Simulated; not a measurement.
```json
{"subject": "4-layer 1T-MgI2 (AA) in a perpendicular field", "lattice_ang": [[4.126, 0.0, -0.0], [-2.063, 3.5732, 0.0], [0.0, 0.0, 41.8728]], "atoms": [["I", 0.6667, 0.3333, 0.2149], ["Mg", 1.0, 1.0, 0.2551], ["I", 0.3333, 0.6667, 0.2952], ["I", 0.6667, 0.3333, 0.3783], ["Mg", 0.0, 0.0, 0.4184], ["I", 0.3333, 0.6667, 0.4584], ["I", 0.6667, 0.3333, 0.5416], ["Mg", 1.0, 1.0, 0.5816], ["I", 0.3333, 0.6667, 0.6217], ["I", 0.6667, 0.3333, 0.7048], ["Mg", 0.0, 0.0, 0.7449], ["I", 0.3333, 0.6667, 0.7851]], "method": "plane-wave DFT, PBE-D3(BJ), built-in PAW (set soft_1); PAW set soft_1 (and 1 further level or step)", "program": "unnamed code", "settings_of_one_run": "cutoff 420 eV, 12×12×1 k-mesh, smearing width 0.02585 eV, 4 layers, stack 4-layer 1T-MgI2 (AA), PAW set soft 1", "cost": "6 runs, 9.8 min in all on 4 threads of AMD EPYC 9R14 (Zen 4), shared host (the runs of this entry)", "notes": "The program’s warnings: xc potential rough in thin density. Semilocal functionals give gaps that are too small, and excitons are not included. Spin-orbit coupling is left out, which matters for the bands of elements this heavy.", "results": {"gap_without_field": "3.57 eV", "ionisation_energy_upper_face": "6.32 eV", "electron_affinity_upper_face": "2.75 eV", "equivalent_conductor_thickness_atoms_held": "20.7 Å"}}
```

[Logs are printed without paths, hosts, clocks, repeated set-up lines and the standing remarks that a program may print on its own settings, such as how far it seeks lower states.]

[Hosts, paths, dates, database ids (printed as entryN), source tags and the programs' standing remarks are cut or masked in the printed files.]

[Maps of the electrostatic potential energy from the program leave out the sawtooth potential of an applied field or a dipole correction, so their vacuum need not be flat; planar profiles and work functions include it.]
